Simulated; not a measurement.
## NaNF6 (built on the sites of a database entry of NaSbF6), mode at Γ of 69.9i cm⁻¹, pattern of space group no. 12: energy from the parent against largest atomic shift, fitted and tested on a withheld row

System: NaNF6 (built on the sites of a database entry of NaSbF6), mode at Γ of 69.9i cm⁻¹, pattern of space group no. 12, 1 Na, 1 N and 6 F in the cell. Cell as run: a = 5.499, b = 5.499, c = 5.499 Å, angles 60.0, 60.0, 60.0°, 8 atoms. From the study “NaNF6 (built on the sites of a database entry of NaSbF6): following an unstable mode”.

Method: DFT PBEsol, scalar-relativistic, plane waves, PAW. Settings shared by all rows: cutoff 420 eV, 6×6×6 k-mesh. Each path keeps the symmetry of its pattern, so a lower phase may lie along a pattern not tried. The starting cell was built on a prototype and not taken from a measurement, so the phase need not exist.

The table, with one value held back:

```tsv
largest atomic shift (Å)	energy from the parent (meV/atom)
0	0.000
0.04	-0.135
0.08	-0.520
0.14	?
0.22	-2.749
0.32	-2.842
0.45	4.186
```

Q: What energy from the parent should the row at largest atomic shift = 0.14 Å hold? Fit a suitable law to the other rows.

**Law.** Measured from the parent, where it is zero, the energy is expanded in even powers of the amplitude, as for a mode whose two signs are alike. In symbols, E = c2 u² + c4 u⁴ + c6 u⁶, with energy from the parent in meV/atom.

**Fit.** Least squares on 5 rows gives c2 = -84.6177, c4 = 591.54 and c6 = -353.549.

```tsv
largest atomic shift (Å)	computed	fit	computed − fit
0.04	-0.135	-0.1339	-0.0011
0.08	-0.520	-0.5174	-0.0026
0.22	-2.749	-2.7499	0.0009
0.32	-2.842	-2.8417	-0.0003
0.45	4.186	4.1860	0.0000
```

The quadratic term is negative, so the parent is unstable along this mode; the fit's minimum lies at u = 0.277 Å, 3.17 meV/atom down.

**Prediction.** At largest atomic shift = 0.14 Å the law predicts -1.4339 meV/atom. The computed value is -1.437 meV/atom, 0.0031 below the prediction (0.2 % of it). The row lies between fitted rows, so this is an interpolation. The miss is 2.3 times the rms residual of the fit, 0.0013.

Measured cost of this study's runs, whether or not they are used above (PBEsol, NaNF6, 8 atoms, cutoff 420 eV), all on 8 threads of Arm Neoverse V2, shared host:

| run | k-mesh | q-mesh | runs | wall time |
| --- | --- | --- | --- | --- |
| SCF | 4×4×4 | – | 1 | 0.93 s |
| cell relaxation | 6×6×6 | – | 7 | 1.4 to 29 s each |
| SCF | 6×6×6 | – | 23 | 0.65 to 2.7 s each |
| DFPT phonons | 6×6×6 | – | 3 | 45 to 99 s each |
| DFPT phonons | 6×6×6 | 2×2×2 | 1 | 60 s |

[Logs are printed without paths, hosts, clocks, repeated set-up lines and the standing remarks that a program may print on its own settings, such as how far it seeks lower states.]

[Hosts, paths, dates, database ids (printed as entryN), source tags and the programs' standing remarks are cut or masked in the printed files.]
